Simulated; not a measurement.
# Ru chain started as a zigzag under tension and compression, part 2 of 4

Wanted: energy, moment and open channels of the Ru chain started as a zigzag from 12 % compression to 30 % stretch.

DFT PBE, plane waves, PAW; relaxation of a chain's period (the session's first sound run).

So far, absolute moment (μB): step 2 (relaxing the period) 1.54.

## (3) At a strained period, period over the relaxed period 0.88, k-mesh 1×1×26

This step: DFT PBE, plane waves, PAW; relaxation at a fixed period.

The period is set to 0.88 times the relaxed one and the atoms relax within it: the two rows can move towards or away from each other, so bond angles take up part of the strain.

The cell differs from the one that the last finished run ended in (c 3.620 → 3.186 Å).

Contents of input.yaml:

```yaml
crystal:
  lattice:
    - [9.0, 0.0, 0.0]
    - [0.0, 7.5, 0.0]
    - [0.0, 0.0, 3.1857232278]
  atoms:
    - { symbol: Ru, position: [0.429796408, 0.5, 0.0], spin: 0.52 }
    - { symbol: Ru, position: [0.570203592, 0.5, 0.5], spin: 0.52 }
magnetization:
  spin_polarized: true
kpoints:
  mp_grid: { grid: [1, 1, 26] }
scf:
  occupations: { method: fermi_dirac, width: 0.05 }
hamiltonian:
  xc: pbe
relax:
  max_steps: 40
```

Launch:

```
> dft run input.yaml --threads 4 --pin off --max-ram 8192MiB --backend cpu --events-out ev --progress --plain --runs-dir out
```

Numbers of over 12 decimals in the logs are rounded to 6 here.

The program printed:

```text
[...]
Crystal: 2 atoms, lattice volume = 215.036 Å³
Basis set: ecut = 420 eV, 4229 PW (Γ), exchange–correlation on 128×108×48 points (8 copies of the dense FFT grid, shifted against one another)
Bands: 21, of which v1, the nominal top of the filled ones, is band 16 counted from 1 (15 counted from 0)
Symmetry: 8 space group operations
[...]
k-points: 14 of 26
[...]
Starting moments: Σ|m| = 1.04 μB on 2 of 2 sites
[...]
SCF iter   1: F=—  HF=-11750.277113 eV  |F-HF|=—  |Δ(HF+E_count)|=         —  Δρ=1.87e-2 (↑1.87e-2 ↓1.67e-2)  dr2=3.09e0  dr2_m=5.66e-2  M=0.830 μB ∫|m|=0.835 μB  β_m=0.30  ethr=3.10e-3  ⟨swp⟩=6.2  Hψ=2860  notcnv=0
[...]
SCF iter  10: F=-11749.442719 eV  HF=-11749.442719 eV  |F-HF|=4.24e-10  |Δ(HF+E_count)|=   4.00e-8  Δρ=1.09e-6 (↑1.09e-6 ↓7.06e-7)  dr2=1.89e-9  dr2_m=9.49e-10  M=0.872 μB ∫|m|=0.893 μB  ethr=7.35e-11  ⟨swp⟩=1.8  Hψ=1737  notcnv=0
SCF 1 converged in 10 iterations: F = -11749.442719 eV  dr2 = 1.89e-9
[...]
relax step   1: F+E_penalty+E_count = -11749.44271886 eV  Δ(F+E_penalty+E_count) = +0.000e0 eV  max|allowed force component| = 6.346e0 eV/Å  Δτ_max = 0.0000 Å  (10 SCF iters, dr2 threshold 2.50e-6 eV, accepted)
[...]
SCF iter   2: F=—  HF=-11750.617218 eV  |F-HF|=—  |Δ(HF+E_count)|=   9.56e-2  Δρ=2.63e-2 (↑2.63e-2 ↓2.15e-2)  dr2=1.62e-1  dr2_m=1.05e0  M=4.029 μB ∫|m|=4.043 μB  β_m=0.65  ethr=7.28e-4  ⟨swp⟩=2.0  Hψ=706  notcnv=0
[...]
spin=Collinear: Resta preconditioning applied to the charge; magnetization (m = ρ↑ − ρ↓) channel mixes plain (no charge-response kernel on spin).
SCF iter   3: F=—  HF=-11750.614013 eV  |F-HF|=—  |Δ(HF+E_count)|=   3.20e-3  Δρ=3.65e-3 (↑3.65e-3 ↓3.05e-3)  dr2=1.18e-2  dr2_m=1.90e-2  M=4.208 μB ∫|m|=4.291 μB  β_m=0.65  ethr=5.06e-4  ⟨swp⟩=2.9  Hψ=1166  notcnv=0
[...]
SCF iter   7: F=-11750.611354 eV  HF=-11750.611364 eV  |F-HF|=9.53e-6  |Δ(HF+E_count)|=   2.04e-5  Δρ=4.46e-5 (↑4.46e-5 ↓3.01e-5)  dr2=1.41e-5  dr2_m=5.81e-7  M=4.211 μB ∫|m|=4.301 μB  ethr=2.27e-7  ⟨swp⟩=2.2  Hψ=1936  notcnv=0
SCF 2 converged in 7 iterations: F = -11750.611354 eV  dr2 = 1.41e-5
[...]
relax step   2: F+E_penalty+E_count = -11750.61135417 eV  Δ(F+E_penalty+E_count) = -1.169e0 eV  max|allowed force component| = 3.007e-1 eV/Å  Δτ_max = 0.1993 Å  (7 SCF iters, dr2 threshold 1.00e-4 eV, accepted)
SCF iter   1: F=—  HF=-11750.614437 eV  |F-HF|=—  |Δ(HF+E_count)|=         —  Δρ=1.06e-3 (↑1.06e-3 ↓8.62e-4)  dr2=6.93e-4  dr2_m=1.61e-3  M=4.282 μB ∫|m|=4.369 μB  β_m=0.65  ethr=1.94e-5  ⟨swp⟩=2.9  Hψ=1436  notcnv=0
[...]
SCF iter   6: F=-11750.614968 eV  HF=-11750.614968 eV  |F-HF|=1.44e-7  |Δ(HF+E_count)|=   3.65e-7  Δρ=8.09e-6 (↑8.09e-6 ↓3.56e-6)  dr2=2.29e-7  dr2_m=2.89e-8  M=4.280 μB ∫|m|=4.370 μB  ethr=1.54e-9  ⟨swp⟩=1.5  Hψ=1783  notcnv=0
SCF 3 converged in 6 iterations: F = -11750.614968 eV  dr2 = 2.29e-7
relax step   3: F+E_penalty+E_count = -11750.61496798 eV  Δ(F+E_penalty+E_count) = -3.614e-3 eV  max|allowed force component| = 4.027e-2 eV/Å  Δτ_max = 0.0103 Å  (6 SCF iters, dr2 threshold 5.65e-6 eV, accepted)
[...]
relax step   4: F+E_penalty+E_count = -11750.61502552 eV  Δ(F+E_penalty+E_count) = -5.754e-5 eV  max|allowed force component| = 4.975e-3 eV/Å  Δτ_max = 0.0016 Å  (6 SCF iters, dr2 threshold 1.01e-7 eV, accepted)
[...]
SCF iter   2: F=-11750.615026 eV  HF=-11750.615026 eV  |F-HF|=7.60e-10  |Δ(HF+E_count)|=   4.72e-9  Δρ=7.16e-7 (↑7.16e-7 ↓3.28e-7)  dr2=1.63e-9  dr2_m=2.44e-10  M=4.289 μB ∫|m|=4.380 μB  ethr=3.70e-12  ⟨swp⟩=1.0  Hψ=1511  notcnv=0
SCF 5 converged in 2 iterations: F = -11750.615026 eV  dr2 = 1.63e-9
relax step   5: F+E_penalty+E_count = -11750.61502552 eV  Δ(F+E_penalty+E_count) = -2.101e-9 eV  max|allowed force component| = 4.979e-3 eV/Å  Δτ_max = 0.0000 Å  (2 SCF iters, accepted)
SCF converged after 2 iterations
Magnetization: 4.2888 μB (18.1444 up, 13.8556 down)
Absolute magnetization: 4.3798 μB (∫|ρ↑−ρ↓|, with the PAW one-centre terms)
[...]
Per-site moments (μB) at R_I (Å): [(1.621062, 0.956775), (1.621062, 0.956775)]
Free energy (F): -11750.615026 eV
[...]
Internal energy: -11750.599301 eV  (E = F + TS)
E sigma→0 (E₀):  -11750.607163 eV
Entropy (-TS):   -0.015724 eV (-7.862 meV/atom)
Fermi energy:    -0.563549 eV
[...]
--- Forces (eV/Å), atoms counted from 1 ---
  atom   1  Ru     0.00497882     0.00000000     0.00000000
  atom   2  Ru    -0.00497882     0.00000000     0.00000000
  max |Σ_I F_I| component: 0.00e0 eV/Å
--- Relaxed structure (5 steps of the walk, 5 accepted, 0 SCFs on fresh bases) ---
  F+E_penalty+E_count = -11750.61502552 eV   max|allowed force component| = 4.979e-3 eV/Å
  atoms:
    - { symbol: Ru, position: [0.406332, 0.5, 0.0] }
    - { symbol: Ru, position: [0.593668, 0.5, 0.5] }
```

It took 6.6 s on 4 threads of Arm Neoverse V2, shared host; peak memory 0.52 GiB; 25 s of CPU time.

Step by step:

| step | energy less that of the first step (eV) | largest force component (eV/Å) |
| --- | --- | --- |
| 1 | 0.0000 | 6.3455 |
| 2 | -1.1686 | 0.3007 |
| 3 | -1.1722 | 0.0403 |
| 4 | -1.1723 | 0.0050 |
| 5 | -1.1723 | 0.0050 |

Forces are held to the 8 operations that the run works with; a distortion that breaks them can't arise in this run.

The atoms that moved most (Å):

| atom | dx | dy | dz | length |
| --- | --- | --- | --- | --- |
| Ru1 | -0.211 | 0.000 | 0.000 | 0.211 |
| Ru2 | 0.211 | 0.000 | 0.000 | 0.211 |

The relaxed structure:

```cif
data_structure
_symmetry_space_group_name_H-M 'P 1'
_symmetry_Int_Tables_number 1
_cell_length_a 9.0000
_cell_length_b 7.5000
_cell_length_c 3.1857
_cell_angle_alpha 90.000
_cell_angle_beta 90.000
_cell_angle_gamma 90.000
_cell_volume 215.04
loop_
_atom_site_label
_atom_site_type_symbol
_atom_site_fract_x
_atom_site_fract_y
_atom_site_fract_z
_atom_site_occupancy
Ru1 Ru 0.40633 0.50000 0.00000 1
Ru2 Ru 0.59367 0.50000 0.50000 1
```

This step gave:

| Property | Result |
| --- | --- |
| energy at zero smearing | -11750.6072 eV |
| total moment | 4.289 μB |
| absolute moment | 4.380 μB |

Site moment by atom:

| atom | site moment (μB) |
| --- | --- |
| Ru1 | 1.62 |
| Ru2 | 1.62 |

The relaxation ends 586 meV an atom lower, with a largest force component of 0.0050 eV/Å.

## (4) At a set period, period over the relaxed period 0.88, k-mesh 1×1×26

This step: DFT PBE, plane waves, PAW; channels and complex bands of a perfect chain.

The period is set to 0.88 times the relaxed one: the two rows can move towards or away from each other, so bond angles take up part of the strain.

input.yaml, the sections that differ from step 3:

```yaml
crystal:
  lattice:
    - [9.0, 0.0, 0.0]
    - [0.0, 7.5, 0.0]
    - [0.0, 0.0, 3.1857232278]
  atoms:
    - { symbol: Ru, position: [0.4063321771, 0.5, 0.0], spin: 1.62 }
    - { symbol: Ru, position: [0.5936678229, 0.5, 0.5], spin: 1.62 }
output:
  transmission:
    e_range: [-2, 2]
    de: 0.035
    kmesh: [1, 1]
    reduced_basis: true
    leads: [[0, 0]]
  stress: true
# magnetization, kpoints, scf, hamiltonian: as in step 3
# relax: removed
```

The program printed:

```text
[...]
Crystal: 2 atoms, lattice volume = 215.036 Å³
Basis set: ecut = 420 eV, 4229 PW (Γ)
Bands: 22, of which v1, the nominal top of the filled ones, is band 16 counted from 1 (15 counted from 0)
Symmetry: 8 space group operations
[...]
k-points: 14 of 26
[...]
Starting moments: Σ|m| = 3.24 μB on 2 of 2 sites
[...]
SCF iter   1: F=—  HF=-11751.686415 eV  |F-HF|=—  |Δ(HF+E_count)|=         —  Δρ=2.28e-2 (↑1.51e-2 ↓2.28e-2)  dr2=3.42e0  dr2_m=3.54e-1  M=3.948 μB ∫|m|=3.954 μB  β_m=0.30  ethr=3.10e-3  ⟨swp⟩=6.0  Hψ=2717  notcnv=0
[...]
SCF iter   9: F=-11750.615261 eV  HF=-11750.615261 eV  |F-HF|=9.26e-10  |Δ(HF+E_count)|=   8.58e-8  Δρ=1.50e-6 (↑1.13e-6 ↓1.50e-6)  dr2=4.22e-9  dr2_m=1.63e-9  M=4.289 μB ∫|m|=4.379 μB  ethr=1.02e-10  ⟨swp⟩=3.4  Hψ=2607  notcnv=0
SCF 1 converged in 9 iterations: F = -11750.615261 eV  dr2 = 4.22e-9
[...]
transmission: 8 of 48 steps passed
transmission: 12 of 48 steps passed
[...]
transmission: 48 of 48 steps passed
SCF converged after 9 iterations
Magnetization: 4.2887 μB (18.1443 up, 13.8557 down)
Absolute magnetization: 4.3796 μB (∫|ρ↑−ρ↓|, with the PAW one-centre terms)
[...]
Per-site moments (μB) at R_I (Å): [(1.621052, 0.956775), (1.621052, 0.956775)]
Free energy (F): -11750.615261 eV
[...]
Internal energy: -11750.599534 eV  (E = F + TS)
E sigma→0 (E₀):  -11750.607397 eV
Entropy (-TS):   -0.015726 eV (-7.863 meV/atom)
Fermi energy:    -0.563494 eV
[...]
--- Stress (GPa, compression-positive) ---
       -0.140510       0.000000       0.000000
        0.000000      -0.197113       0.000000
        0.000000       0.000000      -1.687685
  P = ⅓ Tr σ = -0.6751 GPa (-6.751 kbar)
--- Band table (eV; the first three rows and the last of 28) ---
  k-point 0 ↑: bands = [... 12 lower, -2.8513, -2.6181, -1.6877, -1.3440, -0.7950, -0.7431, -0.3398, 0.9383, ... 2 higher]
  k-point 1 ↑: bands = [... 12 lower, -2.8384, -2.6641, -1.6466, -1.3413, -0.7932, -0.7720, -0.3089, 0.8632, ... 2 higher]
  k-point 2 ↑: bands = [... 12 lower, -2.7990, -2.7809, -1.5446, -1.3345, -0.8479, -0.7886, -0.2165, 0.6668, ... 2 higher]
  k-point 13 ↓: bands = [... 12 lower, -0.9363, -0.9363, -0.0322, -0.0322, 0.6175, 0.6175, 2.3493, 2.3493, ... 2 higher]
--- Transmission ---
  basis      : 595 plane waves across, 4 finite elements along
  points     : 1, standing for a mesh of 1 x 1
  filling    : by the input's occupations and mesh, since the crystals that have channels conduct as metals do. If one of these is a semiconductor, that mesh has misplaced its level
  energies   : 115 from -2.000000 to 1.990000 eV about the Fermi level, 0.035000 eV apart; the leads are filled to 0.000000 eV, and channels, transmission and decay are at -0.005000 eV
  crystal 0  : Ru2, at the sites [0, 0], period 3.1857 Å: whole cells are its period
    offset         : up to 0.0000 Å between an atom of the period and one for which it stands
    filled         : 6.0 meV over the level at which it is neutral
    channels       : 2.000000e0 up, 2.000000e0 down
    conductance    : 2.2596e14 S/m² at 300 K; may be off by some 0.0 % by where its bands' edges are placed, 0.0 % from the distance to neutral
```

The job ended after 44 s (4 threads; peak memory 0.64 GiB; 2.6 min of CPU time).

This step gave:

- energy at zero smearing: -11750.6074 eV
- channels at the energy nearest the Fermi level, spin up: 2
- channels at the energy nearest the Fermi level, spin down: 2
- conductance of the lead as this run defines it: 1.969 G₀
- band gap: 0 eV

Open channels of the lead against energy, zero at the Fermi level:

```
energy (eV)  spin up  spin down
     -2.000        2          5
     -1.790        2          3
     -1.615        2          2
     -1.405        2          2
     -1.195        0          2
     -0.985        3          3
     -0.810        3          3
     -0.600        4          2
     -0.390        4          2
     -0.215        1          2
     -0.005        2          2
      0.205        2          0
      0.415        3          2
      0.590        3          3
      0.800        3          3
      1.010        3          4
      1.185        3          4
      1.395        3          3
      1.605        2          3
      1.815        2          3
```

At the computed energy nearest the Fermi level there are 2 spin-up and 2 spin-down channels, and the thermal average gives 1.97 G₀.

## (5) Strain along the wire, period over the relaxed period 0.92, k-mesh 1×1×25

This step: DFT PBE, plane waves, PAW; relaxation at a fixed period.

The period is set to 0.92 times the relaxed one and the atoms relax within it: the two rows can move towards or away from each other, so bond angles take up part of the strain.

The cell differs from the one that the last finished run ended in (c 3.186 → 3.331 Å).

input.yaml, the sections that differ from step 4:

```yaml
crystal:
  lattice:
    - [9.0, 0.0, 0.0]
    - [0.0, 7.5, 0.0]
    - [0.0, 0.0, 3.330528829]
  atoms:
    - { symbol: Ru, position: [0.429796408, 0.5, 0.0], spin: 0.52 }
    - { symbol: Ru, position: [0.570203592, 0.5, 0.5], spin: 0.52 }
kpoints:
  mp_grid: { grid: [1, 1, 25] }
relax:
  max_steps: 40
# magnetization, scf, hamiltonian: as in step 4
# output: removed
```

The program printed:

```text
[...]
Crystal: 2 atoms, lattice volume = 224.811 Å³
Basis set: ecut = 420 eV, 4429 PW (Γ), exchange–correlation on 128×108×48 points (8 copies of the dense FFT grid, shifted against one another)
Bands: 21, of which v1, the nominal top of the filled ones, is band 16 counted from 1 (15 counted from 0)
Symmetry: 8 space group operations
[...]
k-points: 13 of 25
[...]
--- Forces (eV/Å), atoms counted from 1 ---
  atom   1  Ru    -0.00453611     0.00000000     0.00000000
  atom   2  Ru     0.00453611     0.00000000     0.00000000
  max |Σ_I F_I| component: 0.00e0 eV/Å
--- Relaxed structure (5 steps of the walk, 5 accepted, 0 SCFs on fresh bases) ---
  F+E_penalty+E_count = -11750.56305978 eV   max|allowed force component| = 4.536e-3 eV/Å
  atoms:
    - { symbol: Ru, position: [0.413293, 0.5, 0.0] }
    - { symbol: Ru, position: [0.586707, 0.5, 0.5] }
[key lines of the parts left out:]
SCF converged after 6 iterations
Magnetization: 3.9300 μB (17.9650 up, 14.0350 down)
Free energy (F): -11750.563060 eV
Fermi energy:    -0.614318 eV
```

The job ended after 7.7 s (4 threads; peak memory 0.52 GiB).

The steps of the relaxation:

```csv
step,energy less that of the first step (eV),largest force component (eV/Å)
1,0.0000,3.5180
2,-0.4298,0.8646
3,-0.4611,0.1403
4,-0.4621,0.0342
5,-0.4621,0.0045
```

The run keeps the 8 symmetry operations that it works with, so distortions that break them were not tested.

The atoms that moved most (Å):

```csv
atom,dx,dy,dz,length
Ru1,-0.149,0.000,0.000,0.149
Ru2,0.149,0.000,0.000,0.149
```

Final coordinates:

```xyz
2
Lattice="9.0000 0.0000 0.0000 0.0000 7.5000 0.0000 0.0000 0.0000 3.3305" Properties=species:S:1:pos:R:3
Ru    3.7196    3.7500    0.0000
Ru    5.2804    3.7500    1.6653
```

The relaxation ends 231 meV an atom lower, with a largest force component of 0.0045 eV/Å.

## (6) At a set period, period over the relaxed period 0.92, k-mesh 1×1×25

This step: DFT PBE, plane waves, PAW; channels and complex bands of a perfect chain.

The period is set to 0.92 times the relaxed one: the two rows can move towards or away from each other, so bond angles take up part of the strain.

input.yaml, the sections that differ from step 5:

```yaml
crystal:
  lattice:
    - [9.0, 0.0, 0.0]
    - [0.0, 7.5, 0.0]
    - [0.0, 0.0, 3.330528829]
  atoms:
    - { symbol: Ru, position: [0.4132926948, 0.5, 0.0], spin: 1.47 }
    - { symbol: Ru, position: [0.5867073052, 0.5, 0.5], spin: 1.47 }
output:
  transmission:
    e_range: [-2, 2]
    de: 0.035
    kmesh: [1, 1]
    reduced_basis: true
    leads: [[0, 0]]
  stress: true
# magnetization, kpoints, scf, hamiltonian: as in step 5
# relax: removed
```

The program printed:

```text
[...]
Crystal: 2 atoms, lattice volume = 224.811 Å³
Basis set: ecut = 420 eV, 4429 PW (Γ)
Bands: 22, of which v1, the nominal top of the filled ones, is band 16 counted from 1 (15 counted from 0)
Symmetry: 8 space group operations
[...]
k-points: 13 of 25
[...]
Starting moments: Σ|m| = 2.94 μB on 2 of 2 sites
[...]
crystal 0  : Ru2, at the sites [0, 0], period 3.3305 Å: whole cells are its period
[...]
filled         : 0.2 meV over the level at which it is neutral
    channels       : 0.000000e0 up, 0.000000e0 down
[...]
slowest decay  : 0.0576 /Å at (0.0000, 0.0000)
[key lines of the parts left out:]
SCF converged after 10 iterations
Magnetization: 3.9301 μB (17.9650 up, 14.0350 down)
Free energy (F): -11750.563223 eV
Fermi energy:    -0.614562 eV
P = ⅓ Tr σ = -0.2235 GPa (-2.235 kbar)
```

The job ended after 2.2 min (4 threads; peak memory 0.72 GiB).

At the computed energy nearest the Fermi level there are 0 spin-up and 0 spin-down channels, and the thermal average gives 0.355 G₀.

## (7) At a strained period, period over the relaxed period 0.96, k-mesh 1×1×24

This step: DFT PBE, plane waves, PAW; relaxation at a fixed period.

The period is set to 0.96 times the relaxed one and the atoms relax within it: the two rows can move towards or away from each other, so bond angles take up part of the strain.

The cell differs from the one that the last finished run ended in (c 3.331 → 3.475 Å).

input.yaml, the sections that differ from step 6:

```yaml
crystal:
  lattice:
    - [9.0, 0.0, 0.0]
    - [0.0, 7.5, 0.0]
    - [0.0, 0.0, 3.4753344303]
  atoms:
    - { symbol: Ru, position: [0.429796408, 0.5, 0.0], spin: 0.52 }
    - { symbol: Ru, position: [0.570203592, 0.5, 0.5], spin: 0.52 }
kpoints:
  mp_grid: { grid: [1, 1, 24] }
relax:
  max_steps: 40
# magnetization, scf, hamiltonian: as in step 6
# output: removed
```

The program printed:

```text
[...]
Crystal: 2 atoms, lattice volume = 234.585 Å³
Basis set: ecut = 420 eV, 4585 PW (Γ), exchange–correlation on 128×108×48 points (8 copies of the dense FFT grid, shifted against one another)
Bands: 21, of which v1, the nominal top of the filled ones, is band 16 counted from 1 (15 counted from 0)
Symmetry: 8 space group operations
[...]
k-points: 13 of 24
[...]
--- Forces (eV/Å), atoms counted from 1 ---
  atom   1  Ru    -0.00218691    -0.00000000     0.00000000
  atom   2  Ru     0.00218691     0.00000000     0.00000000
  max |Σ_I F_I| component: 0.00e0 eV/Å
--- Relaxed structure (8 steps of the walk, 6 accepted, 0 SCFs on fresh bases) ---
  F+E_penalty+E_count = -11750.54650394 eV   max|allowed force component| = 2.187e-3 eV/Å
  atoms:
    - { symbol: Ru, position: [0.418882, 0.500000, 0.0] }
    - { symbol: Ru, position: [0.581118, 0.500000, 0.5] }
[key lines of the parts left out:]
SCF converged after 5 iterations
Magnetization: 3.4794 μB (17.7397 up, 14.2603 down)
Free energy (F): -11750.546504 eV
Fermi energy:    -0.809545 eV
```

Wall time 12 s (4 threads); peak memory 0.54 GiB.

Step by step:

```
step  energy less that of the first step (eV)  largest force component (eV/Å)
   1                                   0.0000                          1.4183
   2                                  -0.0595                          0.3802
   3                                  -0.0756                          0.4840
   4                                  -0.0512                          0.9812
   5                                  -0.0932                          0.2914
   6                                  -0.0841                          0.5599
   7                                  -0.0972                          0.0286
   8                                  -0.0973                          0.0022
```

Relaxation steps 4, 6 were tried and not accepted.

The run keeps the 8 symmetry operations that it works with, so distortions that break them were not tested.

The atoms that moved most (Å):

| atom | dx | dy | dz | length |
| --- | --- | --- | --- | --- |
| Ru1 | -0.098 | 0.000 | 0.000 | 0.098 |
| Ru2 | 0.098 | 0.000 | 0.000 | 0.098 |

The relaxed structure:

```xyz
2
Lattice="9.0000 0.0000 0.0000 0.0000 7.5000 0.0000 0.0000 0.0000 3.4753" Properties=species:S:1:pos:R:3
Ru    3.7699    3.7500    0.0000
Ru    5.2301    3.7500    1.7377
```

The relaxation ends 49 meV an atom lower, with a largest force component of 0.0022 eV/Å.

(Continued in part 3 of 4.)

[Logs are printed without paths, hosts, clocks, repeated set-up lines and the standing remarks that a program may print on its own settings, such as how far it seeks lower states.]

[Hosts, paths, dates, database ids (printed as entryN), source tags and the programs' standing remarks are cut or masked in the printed files.]
